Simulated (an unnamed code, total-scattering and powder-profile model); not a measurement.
## NiPbS₃: G(r) from the structure

Space group Pm-3m (no. 221), a = 4.5106 Å.

| site | atom | x | y | z |
| --- | --- | --- | --- | --- |
| 1a | Pb | 0 | 0 | 0 |
| 1b | Ni | 1/2 | 1/2 | 1/2 |
| 3c | S | 1/2 | 1/2 | 0 |

The structure is made up (other elements in a known structure type) and was relaxed with DFT (PBEsol) in that symmetry; it need not be stable.

G(r) = 4πr[ρ(r) − ρ₀] is calculated in real space: each pair gives a Gaussian of variance (Ui + Uj)(1 − δ₂/r² + Qbroad²r²) and weight bi bj/⟨b⟩², damped by exp(−(Qdamp r)²/2) and cut at Qmax. Settings: X-ray weights (bi = Z), Uiso Pb 0.0031, Ni 0.0045, S 0.0046 Å², Qmax 24 Å⁻¹, Qdamp 0.06 Å⁻¹, Qbroad 0.02 Å⁻¹, δ₂ 2.5 Å², r up to 12.0 Å.

Predict G(r) up to 12 Å.

| maximum (Å) | G (Å⁻²) | heaviest pairs near it |
| --- | --- | --- |
| 2.27 | 0.9 | Ni–S 2.255 Å, 6 per Ni on average |
| 3.19 | 9.0 | Pb–S 3.189 Å, 12 per Pb on average; S–S 3.189 Å, 8 per S on average |
| 3.91 | 6.1 | Pb–Ni 3.906 Å, 8 per Pb on average |

Weights bi bj/⟨b⟩² an atom pair: Pb–Pb 6.73, Pb–Ni 2.30, Pb–S 1.31, Ni–Ni 0.79, Ni–S 0.45, S–S 0.26.

Maxima of clear prominence from the shortest distance on, r in Å (G in Å⁻²): 2.27 (0.9), 3.19 (9.0), 3.91 (6.1), 4.51 (7.5), 5.05 (0.2), 5.53 (8.0), 6.38 (9.9), 6.74 (-1.2), 7.14 (4.3), 7.48 (7.7), 7.81 (2.5), 8.44 (8.8), 9.02 (-0.6), 9.56 (3.1), 10.09 (9.4), 10.57 (-1.2), 11.05 (6.7), 11.50 (7.2).

Measured cost: 20 s on 4 threads of Arm Neoverse V1, shared host (unnamed code, cell relaxation, PBEsol, spin-polarised, NiPbS3, 5 atoms, k-mesh 6×6×6, cutoff 420 eV).

[A formula made up here can match a known compound.]
